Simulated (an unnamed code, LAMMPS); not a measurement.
# Structural relaxation of amorphous 62SiO2-38TiO2 (mol %) (96 atoms), part 4 of 4

How does amorphous 62SiO2-38TiO2 (mol %) (96 atoms) relax, and what do bonds, charges and levels look like afterwards?

unnamed code; Kohn-Sham DFT, PBE, PAW (set soft_2), plane waves.

The cell: 20 Si, 12 Ti and 64 O. The quench rate of 50 K/ps is orders of magnitude faster than experiment. The starting topology of bonds comes from the classical model. Only the Γ point is sampled in the main run, in a cell whose shortest periodic width is 11 Å.

So far. Step 4 (Cell and atoms relaxed): The relaxation changed the energy by -65.5 meV/atom, and atoms moved by 0.38 Å r.m.s., 1.3 Å at most. Step 7 (K-mesh 2×2×2): Forces differ from those of the single point at the relaxed geometry by 5.1 meV/Å r.m.s.; the energy by -0.31 meV/atom and the gap by -0.061 eV. It took 4.5 min and 12 cycles; the reference's time can't be set against it, since the two runs asked for unlike analyses.

## (8) Functional HSE06

HSE06 mixes in a quarter of exact exchange at short range, which counters self-interaction, at a higher cost.

This step: Kohn-Sham DFT, HSE06, PAW (set soft_2), plane waves (unnamed code).

The input, input.yaml:

```yaml
crystal:
  lattice:
    - [11.44898, 0.12353, -0.05489]
    - [0.12353, 10.78889, 0.24245]
    - [-0.05489, 0.24245, 10.91763]
  atoms:
    [... the 96 atom lines of step 6 ...]
kpoints:
  mp_grid: { grid: [1, 1, 1] }
hamiltonian:
  xc: hse06
scf:
  occupations: { method: fermi_dirac, width: 0.025 }
output:
  forces: true
  stress: true
  populations: true
  dos:
    method: { smearing: { sigma: 0.08 } }
    de: 0.05
    projected: { site_lists: { O: [O], Si: [Si], Ti: [Ti] } }
  eigenvalues: true
```

The run is started by

```console
> dft run input.yaml --threads 4 --pin off --max-ram 8192MiB --backend cpu --events-out ev --progress --plain --runs-dir out
```

Numbers of over 12 decimals in the logs are rounded to 6 here.

The log of the run:

```text
Warning: output.stress: scf.convergence.dr2_threshold = 1e-7 eV (the SCF's general default) is looser than the 1.6e-9 eV advised for a printed stress (1e-10 eV for each atom of the cell: 96, of which 16 are counted). What an SCF threshold leaves in a stress goes as its square root, and in the free energy as the threshold itself, and one threshold admits the most on a small cell: [...]
Warning: output.stress: scf.exx.energy_threshold = 1e-6 eV is looser than the 1.6e-7 eV advised for a stress under a hybrid functional (1e-8 eV for each atom of the cell: 96, of which 16 are counted). Every SCF of the exchange loop can meet its threshold on dr2 while the loop round them stops early: [...]
exact exchange: scf.exx.singularity resolves to wigner_seitz, which cuts the screened interaction at the faces of the exchange supercell's Wigner-Seitz cell, so that each pair interacts once, at the shortest of its separations (the periodic images that this leaves out come, [...]
[...]
Crystal: 96 atoms, lattice volume = 1347.690 Å³
Basis set: ecut = 420 eV, 26309 PW (Γ), exchange–correlation on 160×150×150 points (8 copies of the dense FFT grid, shifted against one another)
Bands: 400, of which v1, the nominal top of the filled ones, is band 304 counted from 1 (303 counted from 0)
Symmetry: 1 space group operations
[...]
k-points: 1
[...]
SCF iter   1: F=—  HF=-79135.578538 eV  |F-HF|=—  |Δ(HF+E_count)|=         —  Δρ=3.37e-3  dr2=1.92e-1  ethr=1.77e-3  ⟨swp⟩=16.0  Hψ=1977  notcnv=0
[...]
SCF iter   5: F=—  HF=-79135.596561 eV  |F-HF|=—  |Δ(HF+E_count)|=   3.04e-4  Δρ=3.66e-4  dr2=1.64e-3  ethr=1.41e-6  ⟨swp⟩=5.0  Hψ=790  notcnv=0  defer=9
SCF iter   6: F=-79135.596688 eV  HF=-79135.596713 eV  |F-HF|=2.51e-5  |Δ(HF+E_count)|=   1.52e-4  Δρ=1.46e-4  dr2=2.08e-4  ethr=2.70e-7  ⟨swp⟩=6.0  Hψ=796  notcnv=0  defer=7
SCF 1 stopped early in 6 iterations: F = -79135.596688 eV  dr2 = 2.08e-4
[...]
Exchange kernel: α = 0.2500, screened, ω = 0.2079 Å⁻¹, Wigner–Seitz truncation, v(0) = 949.4927 eV·Å³, q-mesh 1×1×1, nearest image of the exchange supercell L = 10.79 Å, pair-density grid 60×54×54, without the augmentation charges, whose exchange is taken in its separable form (sized by the pseudopotential files, [...]
Frozen-core exchange: fock
SCF iter   1: F=—  HF=-79132.895613 eV  |F-HF|=—  |Δ(HF+E_count)|=         —  Δρ=2.11e-2  dr2=9.43e0  ethr=3.41e-7  ⟨swp⟩=20.0  Hψ=2346  notcnv=3
[...]
SCF iter  10: F=-79130.973212 eV  HF=-79130.973238 eV  |F-HF|=2.57e-5  |Δ(HF+E_count)|=   1.11e-4  Δρ=4.15e-5  dr2=6.53e-5  ethr=2.91e-9  ⟨swp⟩=5.0  Hψ=1643  notcnv=0  defer=24
SCF 2 stopped early in 10 iterations: F = -79130.973212 eV  dr2 = 6.53e-5
  Residual-converged pass: ⟨swp⟩=4.0  Hψ=1078  notcnv=0  max |occ|·‖R‖ = 5.4e-6 eV (tolerance 6.7e-6 eV)  dr2=6.46e-5  dr2_onsite=2.33e-6  max |Δocc| = 0.0e0
[...]
hybrid outer 1: dexx = +3.738e-1 eV, tail = 6.13e-4 eV
[...]
Frozen-core exchange: fock
SCF iter   1: F=—  HF=-79130.964316 eV  |F-HF|=—  |Δ(HF+E_count)|=         —  Δρ=5.15e-5  dr2=2.48e-5  ethr=5.04e-7  ⟨swp⟩=20.0  Hψ=1007  notcnv=3
[...]
SCF iter   7: F=—  HF=-79130.964327 eV  |F-HF|=—  |Δ(HF+E_count)|=   5.67e-8  Δρ=1.25e-6  dr2=2.91e-8  ethr=9.13e-12  ⟨swp⟩=5.0  Hψ=982  notcnv=0  defer=6
SCF iter   8: F=-79130.964327 eV  HF=-79130.964327 eV  |F-HF|=8.88e-10  |Δ(HF+E_count)|=   5.06e-9  Δρ=3.22e-7  dr2=2.89e-9  ethr=5.34e-12 (applied; sched 4.06e-12)  ⟨swp⟩=5.0  Hψ=722  notcnv=0  defer=3
SCF 3 converged in 8 iterations: F = -79130.964327 eV  dr2 = 2.89e-9
[...]
hybrid outer 2: dexx = +1.419e-5 eV, tail = 1.33e-7 eV, Δε = 2.37e-3 eV (about 3.64e-5 eV left of the loop's levels), ΔF = 1.46e-2 eV/Å (tail 1.44e-3)
[...]
Frozen-core exchange: fock
SCF iter   1: F=—  HF=-79130.964326 eV  |F-HF|=—  |Δ(HF+E_count)|=         —  Δρ=1.34e-6  dr2=1.98e-8  ethr=1.09e-10  ⟨swp⟩=20.0  Hψ=1226  notcnv=6
[...]
SCF iter   2: F=-79130.964326 eV  HF=-79130.964326 eV  |F-HF|=1.95e-9  |Δ(HF+E_count)|=   5.82e-9  Δρ=4.98e-7  dr2=2.88e-9  ethr=5.29e-12 (applied; sched 2.83e-12)  ⟨swp⟩=3.0  Hψ=713  notcnv=0  defer=3
SCF 4 converged in 2 iterations: F = -79130.964326 eV  dr2 = 2.88e-9
[...]
hybrid SCF converged: 3 outer / 20 inner (+6 warm-up), last move |dexx| = 3.55e-9 eV, tail = 6.46e-9 eV
Stability not checked: this state was not tested for a lower state beside it, because the functional holds exact exchange (a hybrid, or Hartree-Fock), whose exchange loop this test does not read (fock_operator; see scf.lower_state_search)
Free energy (F): -79130.964326 eV
Frozen-core exchange: fock
[...]
Internal energy: -79130.964326 eV  (E = F + TS)
E sigma→0 (E₀):  -79130.964326 eV
Fermi energy:    4.303462 eV
[...]
Σ components = -79130.964326   (vs F -79130.964326, Δ=1.46e-11)
--- Forces (eV/Å), atoms counted from 1 ---
  atom   1  Si    -0.08961692     0.06984775     0.01468636
  atom   2  Si     0.04027096    -0.08930403    -0.07435064
  atom   3  Si     0.00650476    -0.02957625     0.00630135
  atom   4  Si     0.06524605    -0.08681491     0.01044119
[...]
atom  96  O     -0.19476742    -0.21202654    -0.17325386
  max |Σ_I F_I| component: 1.89e-4 eV/Å
--- Stress (GPa, compression-positive) ---
       -5.189842      -0.100913       0.008638
       -0.100914      -5.218055       0.075240
        0.008637       0.075240      -5.216255
  P = ⅓ Tr σ = -5.2081 GPa (-52.081 kbar)
--- Band table (eV) ---
[...]
--- Löwdin populations: 96 sites ---
  site symbol       q [e]
     0     Si      2.1832
     1     Si      2.2082
     2     Si      2.2166
[...]
95      O      6.8159
  spilling = 0.009355 (of n_electrons = 608.000000)
```

Run time: 7.6 min. Hardware: 4 threads of Arm Neoverse V1, shared host; peak memory 4.5 GiB; 29 min of CPU time.

The program notes that the exchange threshold is loose for the stress and the SCF threshold is loose for the stress.

Geometry and reference: those of the single point at the relaxed geometry.

Forces differ from those of the single point at the relaxed geometry by 198 meV/Å r.m.s.; the pressure by -5.2 GPa and the gap by +1.6 eV. It took 7.6 min and 26 cycles; the reference's time can't be set against it, since the two runs asked for unlike analyses.

Numbers from this run:

| Quantity | Value |
| --- | --- |
| free energy | -79130.9643 eV |
| free energy per atom | -824.2809 eV/atom |
| SCF cycles | 26 |
| pressure | -5.208 GPa |
| r.m.s. force component | 0.1983 eV/Å |
| longest force | 0.6452 eV/Å |
| Fermi energy | 4.303 eV |
| gap (highest filled to lowest empty level) | 4.457 eV |
| spilling of the projection | 0.009355 |

Length of the force by element and coordination:

```
element  coordination  atoms  mean length of the force (eV/Å)  spread   least   most
      O           all     64                            0.368   0.135  0.0628  0.645
      O             2     59                            0.377   0.133  0.0712  0.645
      O             3      5                            0.252   0.104  0.0628  0.336
     Si           all     20                            0.084  0.0387  0.0292  0.147
     Ti           all     12                            0.305   0.137  0.0859  0.503
     Ti             4      8                            0.260   0.124  0.0859  0.461
     Ti             5      3                            0.453  0.0665   0.359  0.503
     Ti             6      1                            0.226       0   0.226  0.226
```

Löwdin charges by element and coordination (they lack the spilled electrons, 0.059 e an atom on average):

```
element  coordination  atoms  mean charge (e)  spread   least    most
      O           all     64           -0.770  0.0525  -0.837  -0.609
      O             2     59           -0.768  0.0532  -0.836  -0.609
      O             3      5           -0.794   0.035  -0.837  -0.749
     Si           all     20             1.80  0.0251    1.75    1.84
     Ti           all     12             1.58  0.0291    1.54    1.63
     Ti             4      8             1.58  0.0278    1.54    1.63
     Ti             5      3             1.58  0.0331    1.54    1.62
     Ti             6      1             1.61       0    1.61    1.61
```

Density of states as counts of states in windows of 1 eV (from the Fermi level), total and the larger projections:

```
from (eV)  to (eV)  total   O p  Ti d
      -10       -9   16.4  11.6   0.5
       -9       -8   19.4  14.6   0.5
       -8       -7   39.0  29.4   2.8
       -7       -6   43.0  34.1   3.6
       -6       -5   74.6  62.5   7.3
       -5       -4   74.9  67.0   4.4
       -4       -3   67.0  62.3   2.6
       -3       -2   28.0  26.4   0.8
       -2        2    0.0   0.0   0.0
        2        3   22.3   2.5  18.4
        3        4   44.9   5.8  34.8
        4        5   34.9   6.2  23.0
```

Between -26 and -10 eV lie 150 more states.

The stored curve holds about 512 of the 608 electrons; the rest, give or take the few that broadening carries across the Fermi level, lie in deeper levels below its range.

The levels nearest the highest filled one (over half full), pooled over k-points and spins:

```
level less the highest filled one (eV)  occupation
                                -0.296           2
                                -0.244           2
                                -0.204           2
                                -0.164           2
                               -0.0148           2
                                     0           2
                                  4.46           0
                                  4.58           0
                                  4.66           0
                                  4.74           0
                                  4.79           0
                                  4.95           0
```

## (9) Functional r2SCAN (500 eV)

The meta-GGA r2SCAN uses the kinetic energy density as well as the density and its gradient. Besides, the cutoff goes from 420 to 500 eV.

This step: Kohn-Sham DFT, r2SCAN, PAW (set soft_2), plane waves (unnamed code).

Edit input.yaml of step 8 so:

```diff
@@ -10,3 +10,3 @@
 hamiltonian:
-  xc: hse06
+  xc: r2scan
 scf:
```

The log of the run:

```text
[...]
Crystal: 96 atoms, lattice volume = 1347.690 Å³
Basis set: ecut = 500 eV, 34183 PW (Γ), exchange–correlation on 360×320×320 points (64 copies of the dense FFT grid, shifted against one another)
Bands: 400, of which v1, the nominal top of the filled ones, is band 304 counted from 1 (303 counted from 0)
Symmetry: 1 space group operations
[...]
k-points: 1
[...]
SCF iter   1: F=—  HF=-79342.095931 eV  |F-HF|=—  |Δ(HF+E_count)|=         —  Δρ=1.59e-2  dr2=4.38e0  dr2_τ=7.21e0  ethr=1.77e-3  ⟨swp⟩=5.0  Hψ=1596  notcnv=0  defer=39
[...]
SCF iter  11: F=—  HF=-79343.534955 eV  |F-HF|=—  |Δ(HF+E_count)|=   2.61e-7  Δρ=7.99e-6  dr2=9.64e-7  dr2_τ=1.24e-7  ethr=4.43e-10  ⟨swp⟩=2.0  Hψ=609  notcnv=0  defer=91
SCF iter  12: F=-79343.534956 eV  HF=-79343.534956 eV  |F-HF|=6.60e-8  |Δ(HF+E_count)|=   1.84e-7  Δρ=2.35e-6  dr2=9.79e-8  dr2_τ=5.39e-9  ethr=1.64e-11  ⟨swp⟩=14.0  Hψ=2401  notcnv=0
SCF 1 converged in 12 iterations: F = -79343.534956 eV  dr2 = 9.79e-8
[...]
SCF converged after 12 iterations
Free energy (F): -79343.534956 eV
[...]
Internal energy: -79343.534956 eV  (E = F + TS)
E sigma→0 (E₀):  -79343.534956 eV
Fermi energy:    4.414557 eV
[...]
Σ components = -79343.534956   (vs F -79343.534956, Δ=0.00e0)
--- Forces (eV/Å), atoms counted from 1 ---
  atom   1  Si    -0.06239390     0.04402373    -0.00113520
  atom   2  Si     0.02875492    -0.06515806    -0.04140524
  atom   3  Si    -0.00078050    -0.01789525    -0.01205523
  atom   4  Si    -0.00235173    -0.06035383    -0.02624671
[...]
atom  96  O     -0.14263498    -0.17115541    -0.14103915
  max |Σ_I F_I| component: 1.27e-4 eV/Å
--- Stress (GPa, compression-positive) ---
       -4.433787      -0.029468      -0.064380
       -0.029464      -4.404617       0.052572
       -0.064381       0.052571      -4.447764
  P = ⅓ Tr σ = -4.4287 GPa (-44.287 kbar)
--- Band table (eV) ---
[...]
--- Löwdin populations: 96 sites ---
  site symbol       q [e]
     0     Si      2.1795
     1     Si      2.2043
     2     Si      2.2122
[...]
95      O      6.8179
  spilling = 0.009031 (of n_electrons = 608.000000)
```

Wall time 64 s (4 threads); peak memory 3.7 GiB; 4.2 min of CPU time.

Geometry and reference: those of the single point at the relaxed geometry.

Forces differ from those of the single point at the relaxed geometry by 144 meV/Å r.m.s.; the pressure by -4.4 GPa and the gap by +0.33 eV. It took 64 s and 12 cycles; the reference's time can't be set against it, since the two runs asked for unlike analyses.

## (10) Functional PBEsol

PBEsol restores the gradient expansion of exchange for slowly varying densities and usually gives shorter bonds in solids than PBE.

This step: Kohn-Sham DFT, PBEsol, PAW (set soft_2), plane waves (unnamed code).

Edit input.yaml of step 9 so:

```diff
@@ -10,3 +10,3 @@
 hamiltonian:
-  xc: r2scan
+  xc: pbesol
 scf:
```

The log of the run:

```text
[...]
Crystal: 96 atoms, lattice volume = 1347.690 Å³
Basis set: ecut = 420 eV, 26309 PW (Γ), exchange–correlation on 160×150×150 points (8 copies of the dense FFT grid, shifted against one another)
Bands: 400, of which v1, the nominal top of the filled ones, is band 304 counted from 1 (303 counted from 0)
Symmetry: 1 space group operations
[...]
k-points: 1
[...]
SCF iter   1: F=—  HF=-78118.024351 eV  |F-HF|=—  |Δ(HF+E_count)|=         —  Δρ=1.28e-2  dr2=1.88e0  ethr=1.77e-3  ⟨swp⟩=5.0  Hψ=1596  notcnv=0  defer=41
[...]
SCF iter  12: F=—  HF=-78117.582484 eV  |F-HF|=—  |Δ(HF+E_count)|=   4.30e-7  Δρ=3.02e-6  dr2=1.52e-7  ethr=1.49e-10  ⟨swp⟩=2.0  Hψ=589  notcnv=0  defer=91
SCF iter  13: F=-78117.582484 eV  HF=-78117.582484 eV  |F-HF|=7.77e-9  |Δ(HF+E_count)|=   9.47e-8  Δρ=1.74e-6  dr2=4.95e-8  ethr=1.64e-11  ⟨swp⟩=15.0  Hψ=2099  notcnv=0
SCF 1 converged in 13 iterations: F = -78117.582484 eV  dr2 = 4.95e-8
[...]
SCF converged after 13 iterations
Free energy (F): -78117.582484 eV
[...]
Internal energy: -78117.582484 eV  (E = F + TS)
E sigma→0 (E₀):  -78117.582484 eV
Fermi energy:    4.534664 eV
[...]
Σ components = -78117.582484   (vs F -78117.582484, Δ=0.00e0)
--- Forces (eV/Å), atoms counted from 1 ---
  atom   1  Si     0.02872014    -0.04371733    -0.02546026
  atom   2  Si    -0.04526449    -0.02343439     0.00487537
  atom   3  Si     0.00349612    -0.00203101    -0.04471527
  atom   4  Si    -0.03534429    -0.05535762     0.01675993
[...]
atom  96  O     -0.02548954    -0.04676889    -0.06071360
  max |Σ_I F_I| component: 1.06e-4 eV/Å
--- Stress (GPa, compression-positive) ---
       -3.153168      -0.061591       0.027404
       -0.061592      -3.225156       0.051573
        0.027403       0.051573      -3.179675
  P = ⅓ Tr σ = -3.1860 GPa (-31.860 kbar)
--- Band table (eV) ---
[...]
--- Löwdin populations: 96 sites ---
  site symbol       q [e]
     0     Si      2.2720
     1     Si      2.2988
     2     Si      2.3038
[...]
95      O      6.7693
  spilling = 0.009149 (of n_electrons = 608.000000)
```

It took 26 s on 4 threads; peak memory 1.8 GiB.

Geometry and reference: those of the single point at the relaxed geometry.

Forces differ from those of the single point at the relaxed geometry by 77 meV/Å r.m.s.; the pressure by -3.2 GPa.

## (11) All settings compared

Differences are against the single point at the relaxed geometry (Kohn-Sham DFT, PBE, PAW (set soft_2), plane waves), whose r.m.s. force component is 0.00674 eV/Å. Energies are set beside the reference only for runs with its functional, potentials and electron count. Times are for 4 threads of Arm Neoverse V1, shared host. The reference's time includes grids, which some other runs skip.

```
                       run  Δ force, r.m.s. (meV/Å)  Δ energy (meV/atom)  Δ pressure (GPa)  Δ gap (eV)  cycles     time  host memory (GiB)
                 reference                        -                    -                 -           -      12     27 s                1.8
              k-mesh 2×2×2                     5.09                -0.31            0.0058     -0.0607      12  4.5 min                6.2
          functional HSE06                      198                    -             -5.21        1.61      26  7.6 min                4.5
functional r2SCAN (500 eV)                      144                    -             -4.43       0.330      12     64 s                3.7
         functional PBEsol                     77.4                    -             -3.19           0      13     26 s                1.8
```

## (12) Summary of results

* energy change in the relaxation: -65.5 meV/atom
* r.m.s. displacement: 0.381 Å
* largest displacement: 1.267 Å
* free energy per atom: -824.3283 eV/atom
* pressure: 0.005546 GPa
* r.m.s. force component: 0.00674 eV/Å
* gap (highest filled to lowest empty level): 2.847 eV
* wall time of the 7 DFT runs: 22 min

Relaxation lowers the energy by 65.5 meV/atom and moves atoms by 0.38 Å r.m.s.; the r.m.s. force component goes from 0.72 to 0.0067 eV/Å. Displacements are taken in the final cell, so they leave out its strain. By the final cutoffs 3 of 130 bonded pairs parted and 6 joined. The cell shrank by 0.6 % in volume. From the first step to the last the energy fell by 6.288 eV, across changes of basis, and the largest move was 1.27 Å (O53). The O-Ti bonds change most in mean length: from 1.837 Å (spread 0.085) to 1.883 Å (spread 0.123), and their number from 51 to 53. Counting bonds as in the table, 92 % of O atoms have 2, all Si atoms have 4 and 67 % of Ti atoms have 4 bonded neighbours. Counting bonds to Si alone, not to Ti, 36 % of the oxygens join two of these atoms and 48 % one; 2 % join three; 14 % join none. The highest filled and lowest empty levels differ by 2.85 eV (at Γ alone); a semilocal functional tends to put such gaps too low. In a disordered cell it changes from sample to sample, and tail or defect levels can set it.

Among the changes of functional, dispersion, potentials or spin set against this reference, functional HSE06 moves the forces most, by 198 meV/Å r.m.s. The gap changes by +1.61 eV with HSE06.

Caveats: The starting topology of bonds comes from the classical model; in DFT 3 of its 130 bonded pairs passed out of the cutoffs and 6 came within them.

[Logs are printed without paths, hosts, clocks, repeated set-up lines and the standing remarks that a program may print on its own settings, such as how far it seeks lower states.]

[Hosts, paths, dates, database ids (printed as entryN), source tags and the programs' standing remarks are cut or masked in the printed files.]
